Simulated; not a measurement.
**From HSE06 to G0W0: Ge2WN4 (MoSi2N4-type monolayer)**

Aim: the quasiparticle gap of Ge2WN4 (MoSi2N4-type monolayer), starting from HSE06.

Program: the unnamed code. Level of theory: HSE06, then G0W0 on it, plane waves, PAW. Results are calculated unless marked as measured.

### 1. Set-up

The cell holds 7 atoms: 1 W, 4 N and 2 Ge. Cell: a = 3.023 Å, b = 3.023 Å, c = 38.000 Å, α = 90.0°, β = 90.0°, γ = 120.0°. Vacuum lies along c.

The structure was relaxed with PBE. The runs that relaxed it are not among those shown. Spin-orbit coupling is left out unless a step names it. The Coulomb interaction is cut off across the vacuum.

The logs state that the PAW files were generated under PBE.

### 2. HSE06 levels on the mesh and at listed points

HSE06 mixes in a quarter of exact exchange at short range.

This step: DFT, HSE06, plane waves, PAW; PAW set soft_1.

Input file input.yaml:

```yaml
crystal:
  lattice:
    - [3.0225679901, 0.0, 0.0]
    - [-1.511283995, 2.6176206641, 0.0]
    - [0.0, 0.0, 38.0]
  atoms:
    - { symbol: W, position: [0.0, 0.0, 0.5] }
    - { symbol: "N", position: [0.3333333333, 0.6666666667, 0.5320268673] }
    - { symbol: "N", position: [0.3333333333, 0.6666666667, 0.4679731327] }
    - { symbol: Ge, position: [0.3333333333, 0.6666666667, 0.5814330809] }
    - { symbol: Ge, position: [0.3333333333, 0.6666666667, 0.4185669191] }
    - { symbol: "N", position: [0.6666666667, 0.3333333333, 0.5976206751] }
    - { symbol: "N", position: [0.6666666667, 0.3333333333, 0.4023793249] }
  periodic: [true, true, false]
kpoints:
  mp_grid: { grid: [6, 6, 1] }
  band_path:
    path:
      - [0.0, 0.0, 0.0]
      - [0.5, 0.0, 0.0]
      - [0.3333333333, 0.3333333333, 0.0]
      - [0.0333333333, 0.0333333333, 0.0]
    npoints: 1
hamiltonian:
  xc: hse06
  pseudopotentials: { kind: paw, paw: { folder: soft_1 } }
scf:
  occupations: { method: fixed }
  n_extra_bands: 6
  convergence: { dr2_threshold: 1.0e-10 }
output:
  eigenvalues: true
  write_density: true
  write_potential: true
  elf: true
  volumetric_format: npy
```

Run with:

```console
> dft run input.yaml --threads 4 --pin off --max-ram 17510MiB --backend cpu --events-out ev --progress --plain --runs-dir out
```

Numbers of over 12 decimals in the logs are rounded to 6 here.

Output:

```text
scf.n_extra_bands = 6 over 31 filled bands (N_el = 62.0): the run solves 37 bands
Engine: dft, aarch64-unknown-linux-gnu
Pseudopotentials: kind: paw
Pseudopotential: W, paw, valence charge 14, recommended cutoff 420 eV (normal), soft_1/W.paw
Pseudopotential: N, paw, valence charge 5, recommended cutoff 420 eV (normal), soft_1/N.paw
Pseudopotential: Ge, paw, valence charge 14, recommended cutoff 420 eV (normal), soft_1/Ge.paw
Functional definition: HSE06
  parameter a = 0.25
  parameter omega = 0.11/bohr
  exchange = pbe_x - a*pbe_x_sr(omega) + a*exact_x_sr(omega)
  correlation = pbe_c
davidson cushion auto → on  (no smearing: the cushion is to keep the highest requested band from converging to the state above it; pin scf.eigensolver.cushion to override)
Crystal: 7 atoms, lattice volume = 300.654 Å³
Basis set: ecut = 420 eV, 5767 PW (Γ)
Bands: 37, of which v1, the nominal top of the filled ones, is band 31 counted from 1 (30 counted from 0)
Symmetry: 12 space group operations
Space group: P-6m2 (ITA 187), of the structure as read, at distance tolerance 6.7e-5 Å
k-points: 7 of 36 (time reversal used)
Non-local potential: W, projectors of the file, l = 0: 3, l = 1: 2, l = 2: 2, l = 3: 1
Non-local potential: N, projectors of the file, l = 0: 2, l = 1: 2, l = 2: 1
Non-local potential: Ge, projectors of the file, l = 0: 2, l = 1: 2, l = 2: 3, l = 3: 1
PAW form: soft (Blöchl's): semilocal exchange-correlation on the pseudo side does not see the compensation charge
PAW frozen core: W, regenerated for the run's functional, and the local potential with it (the file was generated under x = pbe(κ = 0.804, μ = 0.219515), c = pbe(β = 0.066725))
PAW frozen core: N, regenerated for the run's functional, and the local potential with it (the file was generated under x = pbe(κ = 0.804, μ = 0.219515), c = pbe(β = 0.066725))
PAW frozen core: Ge, regenerated for the run's functional, and the local potential with it (the file was generated under x = pbe(κ = 0.804, μ = 0.219515), c = pbe(β = 0.066725))
PAW one-centre angular grid: W, 590 points (default); XC on 64 Gauss nodes
PAW one-centre angular grid: N, 110 points (default); XC on 64 Gauss nodes
PAW one-centre angular grid: Ge, 590 points (default); XC on 64 Gauss nodes
Initial density: superposition of atomic densities (neutral atoms: chi_scale 0, normalization atom)
Initial wavefunctions: pseudopotential atomic-orbital guess
Functional: x = pbe(κ = 0.804, μ = 0.219515), c = pbe(β = 0.066725), warm-up for x = pbe(κ = 0.804, μ = 0.219515) + 0.25 (exact − pbe) at short range (hse, ω = 0.207870 Å⁻¹), c = pbe(β = 0.066725); HSE06 as pw.x's `hse` composes it (authors' and Libxc's form: `xc: wpbeh`)
iter 1 solved again at ethr=4.34e-2 eV; its pass at ethr=1.00e-1 eV (dr2=2.69e1 eV) is discarded
SCF iter   1: F=—  HF=-20520.435670 eV  |F-HF|=—  |Δ(HF+E_count)|=         —  Δρ=8.85e-2  dr2=2.68e1  ethr=4.34e-2  ⟨swp⟩=2.0  Hψ=1382  notcnv=0
preconditioner: auto → none  [insulator: Δε(μ)=1.370 eV  Ē_g=17.778 eV  n_scr=24 (ndim 8)  ℏωp=15.7 eV  f_vac=0.715]
SCF iter   2: F=—  HF=-20517.233160 eV  |F-HF|=—  |Δ(HF+E_count)|=    3.20e0  Δρ=7.31e-2  dr2=2.57e1  ethr=4.32e-2  ⟨swp⟩=3.7  Hψ=715  notcnv=0
SCF iter   3: F=—  HF=-20514.535881 eV  |F-HF|=—  |Δ(HF+E_count)|=    2.70e0  Δρ=2.56e-2  dr2=9.57e0  ethr=4.15e-2  ⟨swp⟩=3.3  Hψ=635  notcnv=0
iter 4 solved again at ethr=9.15e-4 eV; its pass at ethr=1.54e-2 eV (dr2=5.67e-1 eV) is discarded
SCF iter   4: F=—  HF=-20513.444492 eV  |F-HF|=—  |Δ(HF+E_count)|=    1.09e0  Δρ=1.49e-2  dr2=5.43e-1  ethr=9.15e-4  ⟨swp⟩=3.7  Hψ=1204  notcnv=0
SCF iter   5: F=—  HF=-20513.414939 eV  |F-HF|=—  |Δ(HF+E_count)|=   2.96e-2  Δρ=7.67e-3  dr2=1.52e-1  ethr=8.76e-4  ⟨swp⟩=3.0  Hψ=628  notcnv=0
SCF iter   6: F=—  HF=-20513.404003 eV  |F-HF|=—  |Δ(HF+E_count)|=   1.09e-2  Δρ=2.23e-3  dr2=2.57e-2  ethr=2.45e-4  ⟨swp⟩=3.6  Hψ=627  notcnv=0
SCF iter   7: F=—  HF=-20513.398530 eV  |F-HF|=—  |Δ(HF+E_count)|=   5.47e-3  Δρ=8.46e-4  dr2=2.98e-3  ethr=4.14e-5  ⟨swp⟩=3.1  Hψ=618  notcnv=0  defer=1
SCF iter   8: F=—  HF=-20513.397925 eV  |F-HF|=—  |Δ(HF+E_count)|=   6.06e-4  Δρ=3.07e-4  dr2=4.14e-4  ethr=4.81e-6  ⟨swp⟩=4.1  Hψ=766  notcnv=0
[...]
SCF 1 stopped early in 10 iterations: F = -20513.397818 eV  dr2 = 2.55e-6
  greatest PAW one-centre occupation: 0.999 electrons in one spin orbital (limit 2), on the W atom at site 0 (counted from 0), in its partial waves of l = 0
Initial density: handed on by an earlier stage of this run
Initial wavefunctions: those handed on with the density
Functional: x = pbe(κ = 0.804, μ = 0.219515) + 0.25 (exact − pbe) at short range (hse, ω = 0.207870 Å⁻¹), c = pbe(β = 0.066725); HSE06 as pw.x's `hse` composes it (authors' and Libxc's form: `xc: wpbeh`)
Exchange kernel: α = 0.2500, screened, ω = 0.2079 Å⁻¹, Wigner–Seitz truncation, v(0) = 1042.9523 eV·Å³, q-mesh 6×6×1, nearest image of the exchange supercell L = 18.14 Å, pair-density grid 15×15×180, without the augmentation charges, whose exchange is taken in its separable form by FFT convolution over the k-point mesh (sized by the pseudopotential files, 18×18×256 at the most), smooth part of the exact exchange by density-matrix convolution
Frozen-core exchange: fock
[...]
preconditioner: auto → none  [insulator: Δε(μ)=1.686 eV  Ē_g=20.646 eV  n_scr=24 (ndim 8)  ℏωp=15.7 eV  f_vac=0.724]
[...]
SCF 2 stopped early in 6 iterations: F = -20515.649748 eV  dr2 = 8.05e-6
  greatest PAW one-centre occupation: 1.000 electrons in one spin orbital (limit 2), on the W atom at site 0 (counted from 0), in its partial waves of l = 0
hybrid outer 1: dexx = +2.907e-2 eV, tail = 1.64e-4 eV
Exchange kernel: α = 0.2500, screened, ω = 0.2079 Å⁻¹, Wigner–Seitz truncation, v(0) = 1042.9523 eV·Å³, q-mesh 6×6×1, nearest image of the exchange supercell L = 18.14 Å, pair-density grid 15×15×180, without the augmentation charges, whose exchange is taken in its separable form by FFT convolution over the k-point mesh (sized by the pseudopotential files, 18×18×256 at the most), smooth part of the exact exchange by density-matrix convolution
Frozen-core exchange: fock
[...]
preconditioner: auto → none  [insulator: Δε(μ)=1.638 eV  Ē_g=20.519 eV  n_scr=24 (ndim 8)  ℏωp=15.7 eV  f_vac=0.724]
SCF iter   2: F=—  HF=-20515.649635 eV  |F-HF|=—  |Δ(HF+E_count)|=   2.02e-6  Δρ=1.44e-5  dr2=5.68e-7  ethr=3.65e-9  ⟨swp⟩=5.1  Hψ=1036  notcnv=0
SCF iter   3: F=—  HF=-20515.649635 eV  |F-HF|=—  |Δ(HF+E_count)|=   1.86e-7  Δρ=4.66e-6  dr2=2.90e-7  ethr=6.47e-10  ⟨swp⟩=3.9  Hψ=776  notcnv=0
SCF iter   4: F=—  HF=-20515.649636 eV  |F-HF|=—  |Δ(HF+E_count)|=   1.39e-6  Δρ=4.82e-6  dr2=7.68e-8  ethr=1.79e-10  ⟨swp⟩=6.1  Hψ=960  notcnv=0  defer=3
SCF iter   5: F=—  HF=-20515.649636 eV  |F-HF|=—  |Δ(HF+E_count)|=   2.70e-8  Δρ=1.58e-6  dr2=2.70e-8  ethr=1.13e-10  ⟨swp⟩=4.0  Hψ=718  notcnv=0
SCF iter   6: F=—  HF=-20515.649636 eV  |F-HF|=—  |Δ(HF+E_count)|=   3.69e-9  Δρ=1.15e-6  dr2=1.65e-8  ethr=3.29e-11  ⟨swp⟩=4.1  Hψ=699  notcnv=0
SCF iter   7: F=—  HF=-20515.649636 eV  |F-HF|=—  |Δ(HF+E_count)|=   4.11e-8  Δρ=1.13e-6  dr2=4.04e-9  ethr=1.72e-11  ⟨swp⟩=5.6  Hψ=820  notcnv=0  defer=8
iter 8 solved again at ethr=1.00e-12 eV; its pass at ethr=5.64e-12 eV (dr2=1.37e-10 eV) is discarded
SCF iter   8: F=—  HF=-20515.649636 eV  |F-HF|=—  |Δ(HF+E_count)|=   1.16e-9  Δρ=3.24e-7  dr2=5.31e-10  ethr=1.55e-12 (applied; sched 1.00e-12)  ⟨swp⟩=2.1  Hψ=1277  notcnv=0
SCF iter   9: F=—  HF=-20515.649636 eV  |F-HF|=—  |Δ(HF+E_count)|=   2.66e-9  Δρ=3.33e-7  dr2=4.95e-10  ethr=2.26e-12 (applied; sched 1.00e-12)  ⟨swp⟩=7.1  Hψ=759  notcnv=0
SCF iter  10: F=-20515.649636 eV  HF=-20515.649636 eV  |F-HF|=8.73e-11  |Δ(HF+E_count)|=  9.46e-11  Δρ=3.46e-8  dr2=1.83e-11  ethr=1.70e-12 (applied; sched 1.00e-12)  ⟨swp⟩=3.0  Hψ=611  notcnv=0
SCF 3 converged in 10 iterations: F = -20515.649636 eV  dr2 = 1.83e-11
hybrid outer 2: dexx = +1.743e-6 eV, tail = 3.67e-8 eV, Δε = 3.23e-3 eV (about 7.36e-5 eV left of the loop's levels)
the search or the solves at the SCF's close seem to have found levels that the self-consistency loop had missed (the run counts 1). By its estimate they hold under 1e-12 electrons; where the run keeps them, the occupations were computed again with them
NSCF: frozen V_eff on 4 k-points
WARN: The output density's exchange-correlation potential varies sharply where the density is thin. Do not read a vacuum level from v_tot or v_xc, or from such a field of the output density. On a cell that repeats whose density bears no net charge and no dipole along the vacuum's axis use v_es (v_loc + v_h of the components); under efield.dipole_correction with no amplitude use v_es + v_field, which holds any externa [...]
hybrid SCF converged: 2 outer / 16 inner (+10 warm-up), last move |dexx| = 1.74e-6 eV, tail = 3.67e-8 eV
Stability not checked: this state was not tested for a lower state beside it, because the functional holds exact exchange (a hybrid, or Hartree-Fock), whose exchange loop this test does not read (fock_operator; see scf.lower_state_search)
Free energy (F): -20515.649636 eV
Frozen-core exchange: fock
Harris-Foulkes:  -20515.649636 eV  (|F-HF|=8.73e-11)
Internal energy: -20515.649636 eV  (E = F + TS)
E sigma→0 (E₀):  -20515.649636 eV
Fermi energy:    -5.678467 eV
--- Per-component energies (eV) ---
  E_band       = -1627.035797
  E_kinetic    = 1115.806715
  E_local      = -289208.939831  (includes V_loc(G=0)·N_el)
  E_nonlocal   = 557.576206
  E_hartree    = 143776.516878
  E_xc         = -517.212324
  E_vxc        = -525.679575  (∫ρ·V_xc dr)
  E_exx        = -204.371625  (= α·E_x^exact, valence–valence)
  E_paw        = -13050.729338  (= ΣΔE_a)
  E_vpaw       = -710.093054  (= ΣTr[D̂ρ^β])
  E_aug_tail   = 0.003534  (compensation charges beyond the density's cutoff)
  E_ewald      = 137019.442809
  E_core_change = -3.742660  (= ΣΔE_core)
  E_smearing   = -0.000000  (= −TS)
  E_closure    = 0.000000  (closes the sum)
  Σ components = -20515.649636   (vs F -20515.649636, Δ=-2.18e-11)
--- Band table (eV; the first three rows and the last of 7) ---
  k-point 0: bands = [... 27 lower, -9.0116, -9.0116, -8.3331, -5.6785, -3.0714, -2.9729, -2.0388, -2.0388, ... 2 higher]
  k-point 1: bands = [... 27 lower, -9.6006, -9.4669, -8.2753, -6.2448, -2.9034, -2.2824, -2.1053, -1.2065, ... 2 higher]
  k-point 2: bands = [... 27 lower, -9.6452, -9.3091, -8.5317, -7.2347, -2.4017, -2.1814, -1.9916, -1.3780, ... 2 higher]
  k-point 6: bands = [... 27 lower, -9.5303, -9.1539, -8.9525, -6.3404, -4.0403, -1.2075, -0.2017, 0.2079, ... 2 higher]
  the weakly bound empty levels are not read free of the cell's end (exact_exchange)
```

Wall time 1.7 min (4 threads of Arm Neoverse V1, shared host); peak memory 4.2 GiB.

Numbers from this step:

- gap: 1.638 eV
- valence top at: Γ
- conduction bottom at: K
- least direct gap: 2.300 eV
- cell height: 38 Å
- thickness between outer atoms: 7.419 Å
- ionisation potential (top face): 5.678 eV
- electron affinity (top face): 4.040 eV
- exact-exchange fraction: 0.25

Over mesh and listed points the gap is 1.638 eV, from k = Γ to k = (0.333, 0.333, 0.000). The least direct gap found is 2.300 eV, at k = (0.333, 0.333, 0.000). The program's warnings for this run: metallic iterate; xc potential rough in thin density.

Electrostatic potential energy in the ca plane at fractional y = 0.667, with atoms of N and Ge within 0.2 Å of it. With pseudopotentials it is smooth inside the atoms' cores, unlike the true potential.

Values in eV, 5 rows by 16 columns, each cell a mean:
```
  0   0   0   0   0   0   0  -4  -8  -4  -6 -26 -13  -3  -7  -7
  0   0   0   0   0   0   0  -5 -15  -7  -7 -18 -11  -5 -14 -10
  0   0   0   0   0   0  -1 -11 -27 -19 -32 -10 -25 -22 -27 -21
  0   0   0   0   0   0  -1 -13 -26 -23 -39 -10 -30 -27 -26 -22
  0   0   0   0   0   0  -1  -7 -22 -11 -12 -14 -13  -9 -21 -14
```
Columns run along c (16.0 Å, from fractional 0.20 to 0.62 of the cell; values clipped at the 3rd and 97th percentile), rows up along a (3.0 Å). Atoms in or near the plane, at fractional coordinates: N at (0.53, 0.33), N at (0.47, 0.33), Ge at (0.58, 0.33), Ge at (0.42, 0.33).

Valence density in the ca plane at fractional y = 0.667, with atoms of N and Ge within 0.2 Å of it. It is the smooth field of the valence electrons, not physical close to the nuclei.

Ten steps, logarithmic in the rise over the least value, from '0' (0 e/Å³) to '9' (30 e/Å³), each cell a mean:
```
00000000000000000000122110001112321100011221
00000000000000000000122110000112321100011221
00000000000000000000112211111222222211112221
00000000000000000000013442233321123432134421
00000000000000000000026984345532134543269831
00000000000000000000027984345532134553379841
00000000000000000000013542234431123432235421
00000000000000000000112211112222222211112221
```
Columns run along c (16.0 Å, from fractional 0.20 to 0.62 of the cell), rows up along a (3.0 Å). Atoms in or near the plane, at fractional coordinates: N at (0.53, 0.33), N at (0.47, 0.33), Ge at (0.58, 0.33), Ge at (0.42, 0.33).

(Part 1 of 2 ends here.)

[Paths, hosts, dates, memory and timing lines, banners, echoed tables and standing remarks are left out of the program output.]

[Logs are printed without paths, hosts, clocks, repeated set-up lines and the standing remarks that a program may print on its own settings, such as how far it seeks lower states.]

[Runs of the session that timed out or met a known fault of the program may be left out.]

[Cells called generated may have been cut or substituted from an entry of the Crystallography Open Database or the Materials Project.]

[Hosts, paths, dates, database ids (printed as entryN), source tags and the programs' standing remarks are cut or masked in the printed files.]
